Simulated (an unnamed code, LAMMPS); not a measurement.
# Liquid mixture of diglyme and H2O at 300 K (72 atoms): cheaper and dearer calculations compared, part 2 of 4

One fixed geometry of liquid mixture of diglyme and H2O at 300 K (72 atoms) is solved on a ladder of settings. A setting counts as converged where the r.m.s. difference of forces stays under 1 % of the r.m.s. force.

unnamed code; Kohn-Sham DFT, PBE+D3(BJ), PAW (set soft_2), plane waves.

The cell: 18 C, 10 O and 44 H. The network of contacts between molecules at the start is that of the classical potential that made the cell. The density was typed from a rule of thumb and may lie off the real one at this temperature. Only the Γ point is sampled in the main run, in a cell whose shortest periodic width is 9 Å.

So far. Step 4 (Own harder PAW set (930 eV)): Forces differ from the reference by 9.6 meV/Å r.m.s., 1.1 % of their size. It took 14 s and 12 cycles; the reference's time can't be set against it, since the two runs asked for unlike analyses.

## (5) Functional LDA (no dispersion)

LDA has no gradient correction and tends to overbind. Besides, the dispersion term is dropped.

This step: Kohn-Sham DFT, LDA, PAW (set soft_2), plane waves (unnamed code).

The input, input.yaml:

```yaml
crystal:
  lattice:
    - [9.05042, 0.0, 0.0]
    - [0.0, 9.05042, 0.0]
    - [0.0, 0.0, 9.05042]
  atoms:
    [... the 72 atom lines of step 3 ...]
kpoints:
  mp_grid: { grid: [1, 1, 1] }
hamiltonian:
  xc: lda
scf:
  occupations: { method: fermi_dirac, width: 0.05 }
output:
  forces: true
  stress: true
  populations: true
  dos:
    method: { smearing: { sigma: 0.15 } }
    de: 0.1
    projected: { site_lists: { C: [C], H: [H], O: [O] } }
  eigenvalues: true
```

Run with:

```bash
$ dft run input.yaml --threads 4 --pin off --max-ram 8192MiB --backend cpu --events-out ev --progress --plain --runs-dir out
```

Numbers of over 12 decimals in the logs are rounded to 6 here.

The program printed:

```text
[...]
Crystal: 72 atoms, lattice volume = 741.321 Å³
Basis set: ecut = 420 eV, 14411 PW (Γ)
Bands: 160, of which v1, the nominal top of the filled ones, is band 88 counted from 1 (87 counted from 0)
Symmetry: 1 space group operations
[...]
k-points: 1
[...]
SCF iter   1: F=—  HF=-10606.483129 eV  |F-HF|=—  |Δ(HF+E_count)|=         —  Δρ=9.74e-3  dr2=4.88e-1  ethr=1.77e-3  ⟨swp⟩=6.0  Hψ=738  notcnv=0  defer=23
[...]
SCF iter   9: F=—  HF=-10606.322228 eV  |F-HF|=—  |Δ(HF+E_count)|=   1.12e-6  Δρ=3.88e-6  dr2=1.28e-7  ethr=5.06e-10  ⟨swp⟩=2.0  Hψ=175  notcnv=0  defer=67
SCF iter  10: F=-10606.322229 eV  HF=-10606.322229 eV  |F-HF|=7.08e-10  |Δ(HF+E_count)|=   1.46e-7  Δρ=2.21e-6  dr2=3.30e-8  ethr=5.68e-11  ⟨swp⟩=14.0  Hψ=983  notcnv=0
SCF 1 converged in 10 iterations: F = -10606.322229 eV  dr2 = 3.30e-8
[...]
SCF converged after 10 iterations
Free energy (F): -10606.322229 eV
[...]
Internal energy: -10606.322229 eV  (E = F + TS)
E sigma→0 (E₀):  -10606.322229 eV
Fermi energy:    0.950937 eV
[...]
Σ components = -10606.322229   (vs F -10606.322229, Δ=0.00e0)
--- Forces (eV/Å), atoms counted from 1 ---
  atom   1  C      0.47248197     2.31596727     0.92041097
  atom   2  O     -0.65251680    -1.59505310    -0.24453659
  atom   3  C      0.47015142    -0.97876705     0.97848468
  atom   4  C      1.16254905     0.89773759    -1.72111550
[...]
atom  72  H     -0.72613278     0.09602677    -0.79612439
  max |Σ_I F_I| component: 1.42e-4 eV/Å
--- Stress (GPa, compression-positive) ---
       -0.825849       0.445350       0.361889
        0.445350      -0.189871       0.675572
        0.361889       0.675572      -1.577110
  P = ⅓ Tr σ = -0.8643 GPa (-8.643 kbar)
--- Band table (eV) ---
[...]
--- Löwdin populations: 72 sites ---
  site symbol       q [e]
     0      C      4.2747
     1      O      6.3463
     2      C      4.0700
[...]
71      H      0.6161
  spilling = 0.012520 (of n_electrons = 176.000000)
```

Run time: 3.7 s. Hardware: 4 threads of Arm Neoverse V2, shared host; peak memory 0.63 GiB.

Keys that differ from the reference: hamiltonian.dispersion removed and hamiltonian.xc = "lda".

Forces differ from the reference by 288 meV/Å r.m.s., 34 % of their size; the pressure by -1.7 GPa and the gap by -0.26 eV.

## (6) Support functions low

The cell is solved in localised support functions.

This step: Kohn-Sham DFT, PBE+D3(BJ), PAW (set soft_2), localised support functions (low) (unnamed code).

Edit input.yaml of step 5 so:

```diff
@@ -10,5 +10,8 @@
 hamiltonian:
-  xc: lda
+  xc: pbe
+  dispersion: d3bj
 scf:
   occupations: { method: fermi_dirac, width: 0.05 }
+  eigensolver: { kind: { support_functions: { accuracy: low } } }
+  max_iter: 150
 output:
```

The program printed:

```text
Warning: scf.eigensolver.kind.support_functions: disabling space-group detection — the functions' gradient is summed over unrotated k-points, so no spatial operation reduces the k-mesh or symmetrises the density; time reversal is kept, so that k and −k are solved as one point where they differ and the mesh holds both, and exact exchange and, on two spinor components, a DFT+U term hold to it where the run has them: [...]
settings of this run that can trade accuracy for cost: scf.eigensolver.kind.support_functions; scf.eigensolver.kind.support_functions.accuracy: low [...]
[...]
Crystal: 72 atoms, lattice volume = 741.321 Å³
Basis set: ecut = 420 eV, 14411 PW (Γ), exchange–correlation on 144×144×144 points (8 copies of the dense FFT grid, shifted against one another)
Bands: 106, of which v1, the nominal top of the filled ones, is band 88 counted from 1 (87 counted from 0)
Symmetry: 1 space group operations
k-points: 1
[...]
SCF iter   1: F=—  HF=-10909.455365 eV  |F-HF|=—  |Δ(HF+E_count)|=         —  Δρ=1.17e-1  dr2=8.94e1  ethr=1.00e-1
[...]
SCF iter  10: F=—  HF=-10889.320307 eV  |F-HF|=—  |Δ(HF+E_count)|=   8.53e-4  Δρ=6.81e-5  dr2=4.01e-5  ethr=8.08e-8  κ⁻¹=1.4e-5(r=7)
SCF iter  11: F=-10889.320905 eV  HF=-10889.320904 eV  |F-HF|=3.82e-7  |Δ(HF+E_count)|=   5.97e-4  Δρ=1.82e-5  dr2=4.10e-6  ethr=2.28e-8
SCF 1 converged in 11 iterations: F = -10889.325166 eV  dr2 = 4.10e-6
[...]
output.dos: on the support functions the solved levels are converged up to 4.079 eV from the Fermi level, so that the curves end at 3.236 eV, below the run's highest bands: a larger scf.n_extra_bands or scf.max_iter (beside forces or a stress its default or more) can extend them
SCF converged after 11 iterations
Stability not checked: this state was not tested for a lower state beside it, because the mixer in use, unlike msr1, does not test its closes by its own steps (another_mixer; see scf.mixing.algorithm and scf.lower_state_search)
Free energy (F): -10889.325166 eV
[...]
Internal energy: -10889.325166 eV  (E = F + TS)
E sigma→0 (E₀):  -10889.325166 eV
Fermi energy:    1.246369 eV
[...]
Σ components = -10889.325166   (vs F -10889.325166, Δ=0.00e0)
--- Forces (eV/Å), atoms counted from 1 ---
  atom   1  C      0.63372493     1.65903969     0.70100830
  atom   2  O     -0.17567657    -1.25349567    -0.12479782
  atom   3  C     -0.09730462    -0.63847601     0.65831037
  atom   4  C      1.01475450     1.59780495    -1.21604048
[...]
atom  72  H     -0.79698312     0.22350476    -1.04549841
  max |Σ_I F_I| component: 2.73e-3 eV/Å
--- Stress (GPa, compression-positive) ---
        0.438870       0.374595      -0.176835
        0.374596       1.391495       0.682511
       -0.176835       0.682512       0.597400
  P = ⅓ Tr σ = 0.8093 GPa (8.093 kbar)
--- Band table (eV) ---
[...]
--- Löwdin populations: 72 sites ---
  site symbol       q [e]
     0      C      4.2361
     1      O      6.3532
     2      C      4.0445
[...]
71      H      0.6175
  spilling = 0.013690 (of n_electrons = 176.000000)
[...]
```

Elapsed: 50 s, on 4 threads; peak memory 1.6 GiB; 3.2 min of CPU time.

The program notes that the band table was not solved further than the SCF left it and it switched symmetry off.

Keys that differ from the reference: support_functions.accuracy = "low" and scf.max_iter = 150.

Forces differ from the reference by 6.5 meV/Å r.m.s., 0.76 % of their size, within a tolerance of 1 %; the energy by -4.2 meV/atom and the pressure by -0.037 GPa. It took 50 s and 11 cycles; the reference's time can't be set against it, since the two runs asked for unlike analyses.

## (7) Charge -1 (smearing 0.025 eV, spin polarised)

One electron is added with the atoms held, which probes the frontier levels; spin is allowed. Besides, the occupations change to fermi-dirac smearing of 0.025 eV.

This step: Kohn-Sham DFT, PBE+D3(BJ), PAW (set soft_2), plane waves (unnamed code).

input.yaml, the sections that differ from step 6:

```yaml
total_charge: -1
scf:
  occupations: { method: fermi_dirac, width: 0.025 }
  lower_state_search: "off"
output:
  forces: true
  stress: true
  populations: true
  dos:
    method: { smearing: { sigma: 0.1 } }
    de: 0.1
    projected: { site_lists: { C: [C], H: [H], O: [O] } }
  eigenvalues: true
  write_density: true
  write_potential: true
  volumetric_format: npy
magnetization:
  spin_polarized: true
# crystal, kpoints, hamiltonian: as in step 6
```

The program printed:

```text
[...]
Crystal: 72 atoms, lattice volume = 741.321 Å³
Basis set: ecut = 420 eV, 14411 PW (Γ), exchange–correlation on 128×128×128 points (8 copies of the dense FFT grid, shifted against one another)
Bands: 161, of which v1, the nominal top of the filled ones, is band 89 counted from 1 (88 counted from 0)
Symmetry: 1 space group operations
[...]
k-points: 1
[...]
SCF iter   1: F=—  HF=-10916.835817 eV  |F-HF|=—  |Δ(HF+E_count)|=         —  Δρ=5.95e-2 (↑5.95e-2 ↓5.95e-2)  dr2=9.48e1  dr2_m=0.00e0  M=0.000 μB ∫|m|=0.000 μB  β_m=0.30  ethr=3.10e-3  ⟨swp⟩=6.0  Hψ=745  notcnv=0  defer=12
[...]
spin=Collinear: Resta preconditioning applied to the charge; magnetization (m = ρ↑ − ρ↓) channel mixes plain (no charge-response kernel on spin).
SCF iter   2: F=—  HF=-10896.520894 eV  |F-HF|=—  |Δ(HF+E_count)|=    2.03e1  Δρ=3.68e-2 (↑3.68e-2 ↓3.68e-2)  dr2=3.12e1  dr2_m=0.00e0  M=0.000 μB ∫|m|=0.000 μB  β_m=0.48  ethr=3.10e-3  ⟨swp⟩=3.0  Hψ=281  notcnv=0  defer=65
SCF iter   3: F=—  HF=-10886.290718 eV  |F-HF|=—  |Δ(HF+E_count)|=    1.02e1  Δρ=1.11e-2 (↑1.11e-2 ↓1.11e-2)  dr2=2.81e0  dr2_m=0.00e0  M=0.000 μB ∫|m|=0.000 μB  β_m=0.51  ethr=3.10e-3  ⟨swp⟩=3.0  Hψ=288  notcnv=0  defer=63
[...]
SCF iter  15: F=-10885.600703 eV  HF=-10885.600703 eV  |F-HF|=1.22e-8  |Δ(HF+E_count)|=   2.21e-8  Δρ=4.75e-7 (↑4.75e-7 ↓3.90e-7)  dr2=6.61e-9  dr2_m=2.26e-10  M=0.867 μB ∫|m|=0.888 μB  β_m=0.77  ethr=2.49e-11  ⟨swp⟩=7.0  Hψ=1460  notcnv=0
SCF iter  16: F=-10885.600703 eV  HF=-10885.600703 eV  |F-HF|=6.18e-11  |Δ(HF+E_count)|=   1.66e-8  Δρ=2.17e-7 (↑2.17e-7 ↓1.98e-7)  dr2=1.77e-9  dr2_m=2.67e-11  M=0.867 μB ∫|m|=0.889 μB  ethr=3.74e-12  ⟨swp⟩=7.0  Hψ=1646  notcnv=0
SCF 1 converged in 16 iterations: F = -10885.600703 eV  dr2 = 1.77e-9
[...]
SCF converged after 16 iterations
Magnetization: 0.8670 μB (88.9335 up, 88.0665 down)
Absolute magnetization: 0.8892 μB (∫|ρ↑−ρ↓|, with the PAW one-centre terms)
[...]
Per-site moments (μB) at R_I (Å): [(0.00417085, 0.448797), (0.00272676, 0.598740), (0.00365077, 0.462118), (0.00160328, 0.443502), (0.00249164, 0.568359), [...]
Free energy (F): -10885.600703 eV
[...]
Internal energy: -10885.588475 eV  (E = F + TS)
E sigma→0 (E₀):  -10885.594589 eV
Entropy (-TS):   -0.012228 eV (-0.170 meV/atom)
Fermi energy:    3.348291 eV
[...]
Σ components = -10885.600703   (vs F -10885.600703, Δ=0.00e0)
--- Forces (eV/Å), atoms counted from 1 ---
  atom   1  C      0.53274173     1.73711638     0.74460780
  atom   2  O     -0.27845404    -1.34539134    -0.11114485
  atom   3  C     -0.03516007    -0.78007723     0.63108002
  atom   4  C      1.02092751     1.62131129    -1.30223654
[...]
atom  72  H     -0.64025891     0.23444543    -0.91192985
  max |Σ_I F_I| component: 4.03e-5 eV/Å
--- Stress (GPa, compression-positive) ---
        0.443349       0.429881      -0.243457
        0.429881       1.428328       0.738836
       -0.243457       0.738835       0.718708
  P = ⅓ Tr σ = 0.8635 GPa (8.635 kbar)
--- Band table (eV) ---
[...]
--- Löwdin populations: 72 sites ---
  site symbol       q [e]    m [muB]
     0      C      4.2572     0.0203
     1      O      6.3546     0.0017
     2      C      4.0603     0.0163
[...]
71      H      0.6382     0.0225
  spilling = 0.015281 (of n_electrons = 177.000000)
```

Wall time 11 s (4 threads); peak memory 1 GiB.

The program notes that spin was on with no starting moments.

Keys that differ from the reference: magnetization.spin_polarized = true, scf.lower_state_search = "off", scf.occupations.width = 0.025 and total_charge = -1.

Forces differ from the reference by 50 meV/Å r.m.s., 5.9 % of their size. It took 2.7 times the reference's time (shared host, so rough). The charged cell sits on a uniform background, and 2 levels, counted over both spins, are partly filled, with a moment of 0.87 μB; smearing, self-interaction or a start without moments can each leave the charge so.

Read from the output:

* free energy: -10885.6007 eV
* free energy per atom: -151.1889 eV/atom
* SCF cycles: 16
* pressure: 0.8635 GPa
* r.m.s. force component: 0.8529 eV/Å
* longest force: 3.605 eV/Å
* Fermi energy: 3.348 eV
* levels partly filled by over 2 per cent: 2
* total moment: 0.867 μB
* absolute moment: 0.8892 μB
* spilling of the projection: 0.01528

Length of the force by element:

```csv
element,coordination,atoms,mean length of the force (eV/Å),spread,least,most
C,all,18,2.10,0.656,1.00,3.60
H,all,44,0.961,0.566,0.137,2.90
O,all,10,1.15,0.437,0.301,1.66
```

Löwdin charges by element (they lack the spilled electrons, 0.038 e an atom on average):

```csv
element,coordination,atoms,mean charge (e),spread,least,most
C,all,18,-0.132,0.0864,-0.258,-0.0541
H,all,44,0.182,0.0441,0.137,0.377
O,all,10,-0.392,0.124,-0.761,-0.330
```

States in the cell by windows of 1 eV, zero at the Fermi level; the larger projections on atomic orbitals stand beside the total:

```csv
from (eV),to (eV),total up,total down,C p,H s,O p
-10,-9,8.2,8.3,7.9,3.8,4.2
-9,-8,8.2,8.0,9.2,4.7,1.8
-8,-7,8.2,8.3,7.4,4.6,3.7
-7,-6,7.4,7.5,3.5,2.6,7.6
-6,-5,3.4,3.4,0.7,1.1,4.9
-5,-4,6.9,7.0,1.2,2.0,10.3
-4,-1,0.0,0.0,0.0,0.0,0.0
-1,0,0.6,0.1,0.1,0.3,0.0
0,1,3.0,3.6,1.4,1.9,0.2
1,2,7.5,7.3,3.7,4.0,0.7
2,3,8.0,8.1,3.4,4.3,0.6
3,4,9.9,9.7,4.0,5.0,1.0
4,5,10.0,10.1,5.2,4.6,1.6
```

Between -26 and -10 eV lie 91 more states.

The levels nearest the highest filled one (over half full), pooled over k-points and spins:

```csv
level less the highest filled one (eV),occupation
-4.53,1
-4.48,1
-4.47,1
-4.47,1
-4.46,1
0,0.933
0.132,0.067
0.489,0
0.595,0
0.805,0
0.837,0
0.985,0
```

Spin density in the ac plane at fractional y = 0.532, with atoms of C and O and H within 0.2 Å of it.

Ten even steps from '_' (-0.06 × 1e-2 e/Å³) to '@' (1.56 × 1e-2 e/Å³), each cell a mean:
```
__________________________________________....____
--..____________________....____________________--
++--..________________..--++--..______________..**
....____________________..--::__________________..
__________________________..________________..____
__________________________..________________....__
____....__________________________________________
____....__________________________________________
..--::____________________________________________
..::..____________________________________________
__________________________________________________
..==::____________________________________________
::##--____________________________________________
__..____________________________________......____
__________________________......................__
..______________________............::::::::......
........______..==::____..::::::------::::::::::..
........______==@@++____::------==--------::::::::
........______++%%==__..----========------::::::::
......________::::..__..::--========--::::::::....
______________________..::----------::::....______
______________________....::::::::::::..____....__
______________________........::::....____::++++::
__________________________............__..--====::
```
Columns run along a (9.1 Å), rows up along c (9.1 Å). Atoms in or near the plane, at fractional coordinates: C at (0.08, 0.64), C at (0.95, 0.75), O at (0.02, 0.90), C at (0.90, 0.00), H at (0.19, 0.69), H at (0.94, 0.12), C at (0.53, 0.83), H at (0.64, 0.87), H at (0.45, 0.92), H at (0.68, 0.52).

Electrostatic potential energy in the ac plane at fractional y = 0.532, with atoms of C and O and H within 0.2 Å of it. With pseudopotentials it is smooth inside the atoms' cores, unlike the true potential.

Ten even steps from '0' (-47 eV) to '9' (5 eV), each cell a mean:
```
5799999999878999999983015
0279999999626888899997662
0179999999853245379999871
2489999999960015589999874
5899999999971027899998632
3899999999986578999998400
4667559999998899999998500
6214349999999999999999866
5002789999999999999999998
7225899999999999999999999
6348999999999999768999999
3017999999999998428999999
3138999999999999889999999
8679999999999999999999999
9999998799999999999999999
9999995379999999999999999
9999997468999999999999999
9999997337889999999999999
9999997457889999999999999
9999986789999999999999988
9999985899999999999999736
9999998999999999999998625
9999999999999999999985237
8999999999999999999971005
```
Columns run along a (9.1 Å; values clipped at the 3rd and 97th percentile), rows up along c (9.1 Å). Atoms in or near the plane, at fractional coordinates: C at (0.08, 0.64), C at (0.95, 0.75), O at (0.02, 0.90), C at (0.90, 0.00), H at (0.19, 0.69), H at (0.94, 0.12), C at (0.53, 0.83), H at (0.64, 0.87), H at (0.45, 0.92), H at (0.68, 0.52).

## (8) Dispersion off

The dispersion term is taken out, to show its share in the forces. Such a term doesn't depend on the density, so the levels stay.

This step: Kohn-Sham DFT, PBE, PAW (set soft_2), plane waves (unnamed code).

input.yaml, the sections that differ from step 7:

```yaml
hamiltonian:
  xc: pbe
scf:
  occupations: { method: fermi_dirac, width: 0.05 }
output:
  forces: true
  stress: true
  populations: true
  dos:
    method: { smearing: { sigma: 0.15 } }
    de: 0.1
    projected: { site_lists: { C: [C], H: [H], O: [O] } }
  eigenvalues: true
# crystal, kpoints: as in step 7
# total_charge: removed
# magnetization: removed
```

The program printed:

```text
[...]
Crystal: 72 atoms, lattice volume = 741.321 Å³
Basis set: ecut = 420 eV, 14411 PW (Γ), exchange–correlation on 128×128×128 points (8 copies of the dense FFT grid, shifted against one another)
Bands: 160, of which v1, the nominal top of the filled ones, is band 88 counted from 1 (87 counted from 0)
Symmetry: 1 space group operations
[...]
k-points: 1
[...]
SCF iter   1: F=—  HF=-10886.009694 eV  |F-HF|=—  |Δ(HF+E_count)|=         —  Δρ=5.64e-3  dr2=2.45e-1  ethr=1.77e-3  ⟨swp⟩=6.0  Hψ=739  notcnv=0  defer=18
[...]
SCF iter   8: F=—  HF=-10885.984409 eV  |F-HF|=—  |Δ(HF+E_count)|=   3.31e-7  Δρ=6.84e-6  dr2=3.37e-7  ethr=1.76e-9  ⟨swp⟩=2.0  Hψ=176  notcnv=0  defer=67
SCF iter   9: F=-10885.984409 eV  HF=-10885.984409 eV  |F-HF|=3.67e-8  |Δ(HF+E_count)|=   1.53e-9  Δρ=3.49e-6  dr2=7.66e-8  ethr=5.68e-11  ⟨swp⟩=15.0  Hψ=1004  notcnv=0
SCF 1 converged in 9 iterations: F = -10885.984409 eV  dr2 = 7.66e-8
[...]
SCF converged after 9 iterations
Free energy (F): -10885.984409 eV
[...]
Internal energy: -10885.984409 eV  (E = F + TS)
E sigma→0 (E₀):  -10885.984409 eV
Fermi energy:    1.247235 eV
[...]
Σ components = -10885.984409   (vs F -10885.984409, Δ=0.00e0)
--- Forces (eV/Å), atoms counted from 1 ---
  atom   1  C      0.63866558     1.66408729     0.69903871
  atom   2  O     -0.17337033    -1.25850484    -0.13407017
  atom   3  C     -0.08913340    -0.64710519     0.67075565
  atom   4  C      1.02281716     1.59528708    -1.22927061
[...]
atom  72  H     -0.78750466     0.21938254    -1.02809308
  max |Σ_I F_I| component: 2.62e-4 eV/Å
--- Stress (GPa, compression-positive) ---
        1.125778       0.361796      -0.155466
        0.361796       2.097558       0.675612
       -0.155466       0.675611       1.279743
  P = ⅓ Tr σ = 1.5010 GPa (15.010 kbar)
--- Band table (eV) ---
[...]
--- Löwdin populations: 72 sites ---
  site symbol       q [e]
     0      C      4.2360
     1      O      6.3539
     2      C      4.0444
[...]
71      H      0.6174
  spilling = 0.013682 (of n_electrons = 176.000000)
```

Run time: 3.9 s. Hardware: 4 threads; peak memory 0.7 GiB; 14 s of CPU time.

Forces differ from the reference by 4.5 meV/Å r.m.s., 0.53 % of their size; the pressure by +0.66 GPa.

[end of part 2 of 4]

[Logs are printed without paths, hosts, clocks, repeated set-up lines and the standing remarks that a program may print on its own settings, such as how far it seeks lower states.]

[Hosts, paths, dates, database ids (printed as entryN), source tags and the programs' standing remarks are cut or masked in the printed files.]
